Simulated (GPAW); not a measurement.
# H/Al(111): simulated STM images, part 2 of 2

Wanted: filled- and empty-state images of H/Al(111), with its work function.

GPAW 26.7.0; GPAW, PAW setups; slab in vacuum, relaxation (the session's first sound run).

So far, upper work function (eV): step 2 (relaxation) 4.16.

## (3) Plane waves, PBE

The work function is the vacuum plateau of the electrostatic potential less the Fermi level; a dipole layer lets the two faces have plateaus of their own.

This step: GPAW, PAW setups; slab in vacuum (GPAW 26.7.0).

run.py reads:

```python
import json
import numpy as np
from ase import Atoms
from ase.dft.stm import STM
from gpaw import GPAW, PW

slab = Atoms(
    ['Al', 'Al', 'Al', 'Al', 'H'],
    positions=[
        [0.00000, 0.00000, 7.00000],
        [1.43189, 0.82670, 9.33827],
        [2.86378, 1.65341, 11.67192],
        [-0.00000, -0.00000, 14.05205],
        [2.86378, 1.65341, 15.09449]],
    cell=[[2.86378, 0.0, 0.0], [1.43189, 2.48011, 0.0], [0.0, 0.0, 21.51481]],
    pbc=[True, True, False])

slab.calc = GPAW(mode=PW(500), xc='PBE', kpts={'size': (13, 13, 1), 'gamma': True},
                 occupations={'name': 'fermi-dirac', 'width': 0.1}, nbands='200%',
                 convergence={'density': 1e-05}, maxiter=200,
                 poissonsolver={'dipolelayer': 'xy'},
                 symmetry={'tolerance': 1e-3}, txt='slab.txt')
result = {}
energy = slab.get_potential_energy()
fermi = slab.calc.get_fermi_level()
v = slab.calc.get_electrostatic_potential().mean((0, 1)) - fermi
n = slab.calc.get_pseudo_density().mean((0, 1))
L = slab.cell[2, 2]
z = np.arange(len(v)) * L / len(v)
low, high = slab.positions[:, 2].min(), slab.positions[:, 2].max()
below, above = np.interp([low - 4.8, high + 4.8], z, v)
slopes = [np.interp(x, z, np.gradient(v, z)) for x in (low - 4.8, high + 4.8)]
eps = np.array([[slab.calc.get_eigenvalues(k, s) for k in range(len(slab.calc.get_ibz_k_points()))]
                for s in range(slab.calc.get_number_of_spins())]) - fermi
top, bottom = eps[eps < 0].max(), eps[eps > 0].min()
dipole = slab.get_dipole_moment()[2]
print(f'energy {energy:.4f} eV, Fermi level {fermi:.4f} eV, dipole {dipole:.5f} e A')
print(f'potential 4.8 A off the faces, from the Fermi level: lower {below:.4f} eV, upper {above:.4f} eV')
print(f'slope of the potential there: lower {slopes[0]:.5f}, upper {slopes[1]:.5f} eV/A')
print(f'nearest levels on the mesh: {top:.4f} and {bottom:.4f} eV')
print('magnetic moment', round(slab.get_magnetic_moment(), 3))
result.update(energy=energy, fermi=fermi, dipole=dipole, below=below, above=above, slopes=slopes, edges=[top, bottom],
              z=z.tolist(), v=v.tolist(), n=n.tolist(), positions=slab.positions.tolist(),
              forces=slab.get_forces(apply_constraint=False).tolist(), moments=slab.get_magnetic_moments().tolist())

# Images need the states of the whole zone, up to time reversal
slab.calc = slab.calc.fixed_density(symmetry={'point_group': False}, txt='states.txt', nbands='320%',
                                    convergence={'bands': 'CBM+2.3'})
stm = STM(slab)
result['stm'] = []
for bias in [-1.5, 2.0]:
    height = high + 3.5
    current = stm.get_averaged_current(bias, height)
    x, y, h = stm.scan(bias, current)
    i, f = divmod(height / L * stm.ldos.shape[2], 1)
    I = abs((1 - f) * stm.ldos[:, :, int(i)] + f * stm.ldos[:, :, int(i) + 1])
    print(f'bias {bias} V: mean current at 3.5 A {current:.4e}, corrugation {np.ptp(h):.4f} A')
    result['stm'].append(dict(bias=bias, current=current, h=(h - high).tolist(), I=I.tolist()))
json.dump(result, open('result.json', 'w'))
```

Launch:

```bash
OMP_NUM_THREADS=1 OPENBLAS_NUM_THREADS=1 python run.py
```

Wall time 68 s (1 thread of Arm Neoverse V2, shared host); peak memory 0.4 GiB.

Numbers from this step:

```
dipole along the normal : -0.001707 e·Å
corrugation -1.5        : 0.01915 Å
corrugation 2           : 0.01160 Å
```

Table of electrostatic potential energy of an electron (without an applied field's), less the Fermi level, planar mean by z:

```
z (Å)  electrostatic potential energy of an electron (without an applied field's), less the Fermi level, planar mean (eV)
  0.0                                                                                                                4.14
  0.5                                                                                                                4.12
  1.0                                                                                                                4.12
  1.5                                                                                                                4.12
  2.0                                                                                                                4.12
  2.5                                                                                                                4.12
  3.0                                                                                                                4.11
  3.5                                                                                                                4.11
  4.0                                                                                                                4.08
  4.5                                                                                                                4.01
  5.0                                                                                                                3.74
  5.5                                                                                                                2.82
  6.0                                                                                                             -0.0767
  6.5                                                                                                               -7.67
  7.0                                                                                                               -15.8
  7.5                                                                                                               -7.72
  8.0                                                                                                              -0.974
  8.5                                                                                                               -2.25
  9.0                                                                                                               -11.3
  9.5                                                                                                               -14.7
 10.0                                                                                                               -4.69
 10.5                                                                                                              -0.548
 11.0                                                                                                               -4.49
 11.5                                                                                                               -14.5
 12.0                                                                                                               -11.5
 12.5                                                                                                               -2.23
 13.0                                                                                                              -0.432
 13.5                                                                                                               -6.70
 14.0                                                                                                               -16.1
 14.5                                                                                                               -9.56
 15.0                                                                                                               -3.62
 15.5                                                                                                                1.39
 16.0                                                                                                                3.49
 16.5                                                                                                                3.99
 17.0                                                                                                                4.12
 17.5                                                                                                                4.15
 18.0                                                                                                                4.16
 18.5                                                                                                                4.16
 19.0                                                                                                                4.16
 19.5                                                                                                                4.16
 20.0                                                                                                                4.16
 20.5                                                                                                                4.16
 21.0                                                                                                                4.16
```

The pseudo valence density, planar mean by z:

z (Å), pseudo valence density, planar mean (e/Å³) and a bar from the least value:
```
     0.00      0.000 
     0.58      0.000 
     1.15      0.000 
     1.73      0.000 
     2.31      0.000 
     2.88      0.000 
     3.46      0.000 
     4.03      0.001 
     4.61      0.005 #
     5.19      0.020 ##
     5.76      0.069 ########
     6.34      0.166 ###################
     6.92      0.149 #################
     7.49      0.199 #######################
     8.07      0.176 ####################
     8.64      0.195 ######################
     9.22      0.151 #################
     9.80      0.199 #######################
    10.37      0.177 ####################
    10.95      0.194 ######################
    11.53      0.156 ##################
    12.10      0.192 ######################
    12.68      0.175 ####################
    13.25      0.190 ######################
    13.83      0.164 ###################
    14.41      0.214 #########################
    14.98      0.261 ##############################
    15.56      0.100 ############
    16.14      0.020 ##
    16.71      0.004 
    17.29      0.001 
    17.86      0.000 
    18.44      0.000 
    19.02      0.000 
    19.59      0.000 
    20.17      0.000 
    20.75      0.000 
    21.32      0.000
```

Tip height over the top atom over a1 and a2. Sample bias -1.5 V, constant current at the mean current 3.5 Å over the top atom.

Ten even steps from '_' (3.489 Å) to '@' (3.508 Å):
```
----++**##****##%%##****##**++
==--==**%%%%%%%%@@@@%%%%%%%%**
++====++##%%%%@@@@@@@@@@%%%%##
++==--==++**%%@@@@@@@@@@@@%%**
++==----==++**%%@@@@@@@@@@%%**
**==--::--==**##@@@@@@@@@@@@##
##++--....--++##%%@@@@@@@@@@%%
##**==..__..==**####%%@@@@%%##
**++==::____::==++****%%%%%%**
++==--..______..--==++**%%%%**
++==--..________..--==++##%%##
++==--::....::....::--==++****
====--------====--------====++
----========++**++========----
----==++++++**####**++++++==--
```
Columns: a1 from 0 to 0.933; rows upwards: a2 from 0 to 0.933.

Local density of states summed over the bias window over a1 and a2. Sample bias -1.5 V, constant height 3.5 Å over the top atom.

Values in units of 1e-6 arbitrary, 15 rows by 15 columns:
```
 9.7  9.7  9.7  9.8  9.8  9.8  9.8  9.9  9.9  9.9  9.8  9.8  9.8  9.8  9.7
 9.7  9.7  9.7  9.8  9.9  9.9  9.9  9.9  9.9  9.9  9.9  9.9  9.9  9.9  9.8
 9.8  9.7  9.7  9.8  9.8  9.9  9.9 10.0 10.0 10.0 10.0 10.0  9.9  9.9  9.8
 9.8  9.7  9.7  9.7  9.8  9.8  9.9 10.0 10.0 10.0 10.0 10.0 10.0  9.9  9.8
 9.8  9.7  9.6  9.6  9.7  9.8  9.8  9.9 10.0 10.0 10.0 10.0 10.0  9.9  9.8
 9.8  9.7  9.6  9.6  9.6  9.7  9.8  9.9  9.9 10.0 10.0 10.0 10.0  9.9  9.9
 9.8  9.8  9.7  9.6  9.6  9.7  9.8  9.8  9.9  9.9 10.0 10.0 10.0  9.9  9.9
 9.8  9.8  9.7  9.6  9.5  9.6  9.7  9.8  9.8  9.9  9.9 10.0 10.0  9.9  9.9
 9.8  9.8  9.7  9.6  9.5  9.5  9.6  9.7  9.8  9.8  9.8  9.9  9.9  9.9  9.8
 9.8  9.7  9.7  9.6  9.5  9.5  9.5  9.6  9.7  9.7  9.8  9.8  9.9  9.9  9.8
 9.8  9.7  9.6  9.6  9.5  9.5  9.5  9.5  9.6  9.6  9.7  9.8  9.8  9.9  9.8
 9.8  9.7  9.6  9.6  9.6  9.6  9.6  9.6  9.6  9.6  9.6  9.7  9.8  9.8  9.8
 9.7  9.7  9.7  9.6  9.6  9.7  9.7  9.7  9.7  9.6  9.6  9.7  9.7  9.7  9.7
 9.7  9.7  9.7  9.7  9.7  9.7  9.8  9.8  9.8  9.7  9.7  9.7  9.7  9.7  9.7
 9.7  9.7  9.7  9.8  9.8  9.8  9.8  9.8  9.8  9.8  9.8  9.8  9.8  9.7  9.7
```
Columns: a1 from 0 to 0.933; rows upwards: a2 from 0 to 0.933.

Tip height over the top atom over a1 and a2. Sample bias 2 V, constant current at the mean current 3.5 Å over the top atom.

Values in Å, 15 rows by 15 columns:
```
3.503 3.503 3.503 3.503 3.503 3.502 3.501 3.501 3.501 3.501 3.501 3.502 3.503 3.503 3.503
3.503 3.503 3.503 3.503 3.503 3.503 3.502 3.502 3.502 3.502 3.502 3.502 3.503 3.503 3.503
3.502 3.502 3.502 3.502 3.503 3.503 3.503 3.503 3.503 3.503 3.503 3.503 3.503 3.503 3.503
3.501 3.500 3.500 3.500 3.501 3.502 3.502 3.503 3.503 3.503 3.503 3.503 3.503 3.502 3.502
3.500 3.499 3.498 3.498 3.499 3.500 3.501 3.502 3.503 3.503 3.502 3.503 3.503 3.502 3.501
3.500 3.498 3.497 3.497 3.497 3.498 3.500 3.501 3.502 3.503 3.503 3.503 3.503 3.502 3.501
3.500 3.498 3.496 3.495 3.495 3.496 3.498 3.500 3.501 3.502 3.503 3.503 3.503 3.502 3.501
3.500 3.498 3.496 3.494 3.493 3.494 3.496 3.498 3.500 3.501 3.502 3.503 3.503 3.502 3.501
3.500 3.498 3.496 3.494 3.492 3.492 3.494 3.496 3.498 3.500 3.501 3.502 3.503 3.502 3.501
3.500 3.498 3.496 3.494 3.492 3.492 3.492 3.494 3.496 3.498 3.500 3.502 3.503 3.503 3.502
3.501 3.499 3.497 3.495 3.493 3.492 3.492 3.493 3.495 3.497 3.499 3.501 3.503 3.503 3.503
3.502 3.500 3.498 3.497 3.495 3.494 3.494 3.494 3.495 3.497 3.498 3.500 3.502 3.503 3.503
3.503 3.502 3.500 3.498 3.497 3.496 3.496 3.496 3.496 3.497 3.498 3.500 3.502 3.503 3.503
3.503 3.503 3.502 3.500 3.499 3.498 3.498 3.498 3.498 3.498 3.499 3.500 3.502 3.503 3.503
3.503 3.503 3.503 3.502 3.501 3.500 3.500 3.500 3.500 3.500 3.500 3.501 3.502 3.503 3.503
```
Columns: a1 from 0 to 0.933; rows upwards: a2 from 0 to 0.933.

Local density of states summed over the bias window over a1 and a2. Sample bias 2 V, constant height 3.5 Å over the top atom.

Values in units of 1e-5 arbitrary, 15 rows by 15 columns:
```
4.8 4.8 4.8 4.8 4.7 4.7 4.7 4.7 4.7 4.7 4.7 4.7 4.7 4.8 4.8
4.8 4.8 4.8 4.8 4.8 4.8 4.7 4.7 4.7 4.7 4.7 4.7 4.8 4.8 4.8
4.7 4.7 4.7 4.7 4.7 4.8 4.8 4.8 4.8 4.8 4.8 4.8 4.8 4.8 4.7
4.7 4.7 4.7 4.7 4.7 4.7 4.7 4.8 4.8 4.8 4.8 4.8 4.8 4.7 4.7
4.7 4.7 4.7 4.7 4.7 4.7 4.7 4.7 4.8 4.8 4.7 4.8 4.8 4.7 4.7
4.7 4.7 4.7 4.7 4.7 4.7 4.7 4.7 4.7 4.8 4.8 4.8 4.8 4.7 4.7
4.7 4.7 4.7 4.7 4.7 4.7 4.7 4.7 4.7 4.7 4.8 4.8 4.8 4.7 4.7
4.7 4.7 4.7 4.7 4.7 4.7 4.7 4.7 4.7 4.7 4.7 4.8 4.8 4.7 4.7
4.7 4.7 4.7 4.7 4.7 4.7 4.7 4.7 4.7 4.7 4.7 4.7 4.8 4.7 4.7
4.7 4.7 4.7 4.7 4.7 4.7 4.7 4.7 4.7 4.7 4.7 4.7 4.8 4.8 4.7
4.7 4.7 4.7 4.7 4.7 4.7 4.7 4.7 4.7 4.7 4.7 4.7 4.7 4.8 4.7
4.7 4.7 4.7 4.7 4.7 4.7 4.7 4.7 4.7 4.7 4.7 4.7 4.7 4.8 4.8
4.8 4.7 4.7 4.7 4.7 4.7 4.7 4.7 4.7 4.7 4.7 4.7 4.7 4.8 4.8
4.8 4.8 4.7 4.7 4.7 4.7 4.7 4.7 4.7 4.7 4.7 4.7 4.7 4.8 4.8
4.8 4.8 4.8 4.7 4.7 4.7 4.7 4.7 4.7 4.7 4.7 4.7 4.7 4.8 4.8
```
Columns: a1 from 0 to 0.933; rows upwards: a2 from 0 to 0.933.

Force by atom:

```
atom  x (eV/Å)  y (eV/Å)  z (eV/Å)    size
 Al1    0.0000    0.0000   -0.0616  0.0616
 Al2    0.0000    0.0000    0.0611  0.0611
 Al3    0.0000    0.0000    0.0106  0.0106
 Al4    0.0000    0.0000   -0.0044  0.0044
  H5    0.0000    0.0000   -0.0057  0.0057
```

The potential is flat to 9.1e-4 eV/Å where it is read, so the vacuum is wide enough.

## (4) A changed run

One more run, with changed settings.

run.py, as its differences from that of step 3:

```diff
@@ -3,3 +3,2 @@
 from ase import Atoms
-from ase.dft.stm import STM
 from gpaw import GPAW, PW
@@ -17,5 +16,5 @@
 
-slab.calc = GPAW(mode=PW(500), xc='PBE', kpts={'size': (13, 13, 1), 'gamma': True},
+slab.calc = GPAW(mode=PW(100), xc='PBE', kpts={'size': (13, 13, 1), 'gamma': True},
                  occupations={'name': 'fermi-dirac', 'width': 0.1}, nbands='200%',
-                 convergence={'density': 1e-05}, maxiter=200,
+                 convergence={'density': 1e-05}, maxiter=75,
                  poissonsolver={'dipolelayer': 'xy'},
@@ -44,16 +43,2 @@
               forces=slab.get_forces(apply_constraint=False).tolist(), moments=slab.get_magnetic_moments().tolist())
-
-# Images need the states of the whole zone, up to time reversal
-slab.calc = slab.calc.fixed_density(symmetry={'point_group': False}, txt='states.txt', nbands='320%',
-                                    convergence={'bands': 'CBM+2.3'})
-stm = STM(slab)
-result['stm'] = []
-for bias in [-1.5, 2.0]:
-    height = high + 3.5
-    current = stm.get_averaged_current(bias, height)
-    x, y, h = stm.scan(bias, current)
-    i, f = divmod(height / L * stm.ldos.shape[2], 1)
-    I = abs((1 - f) * stm.ldos[:, :, int(i)] + f * stm.ldos[:, :, int(i) + 1])
-    print(f'bias {bias} V: mean current at 3.5 A {current:.4e}, corrugation {np.ptp(h):.4f} A')
-    result['stm'].append(dict(bias=bias, current=current, h=(h - high).tolist(), I=I.tolist()))
 json.dump(result, open('result.json', 'w'))
```

Wall time 4.1 s (1 thread); peak memory 0.12 GiB.

The run finished. A setting was moved off its sound value on purpose, so it serves as a test and not as the result.

The fault put into the input: a cutoff far too low (ecut = 100).

The two runs compared:

```
                quantity  this run  sound run  difference
upper work function (eV)    4.1362     4.1598     -0.0236
lower work function (eV)    4.1068     4.1169     -0.0102
```

## (5) What came out

* work function, upper and lower face: 4.160 and 4.117 eV
* dipole along the normal: -0.00171 e Å
* corrugation at -1.5 V: 0.0191 Å
* corrugation at 2 V: 0.0116 Å

In GPAW's constant-current maps the tip height varies by under 0.05 Å at every bias shown (0.019 Å at most), which is near the numerical ripple of the maps: an s-wave tip would see an almost flat surface. Negative sample bias images filled states, positive bias empty ones. The images are of Tersoff-Hamann type: an s-wave tip, no tip-sample forces, heights closer than in a microscope. The cell of 7.10 Å² holds one H, started on one chosen site; other sites and coverages weren't tried. The small printed dipole stands for a step of 43 meV from the lower to the upper face, and the probes find 43 meV; values this small are near the numerical noise of both. The in-plane lattice was kept as typed, which isn't the functional's own and leaves some strain; spin-orbit coupling and temperature are left out.

[Logs are printed without paths, hosts, clocks, repeated set-up lines and the standing remarks that a program may print on its own settings, such as how far it seeks lower states.]

[Hosts, paths, dates, database ids (printed as entryN), source tags and the programs' standing remarks are cut or masked in the printed files.]
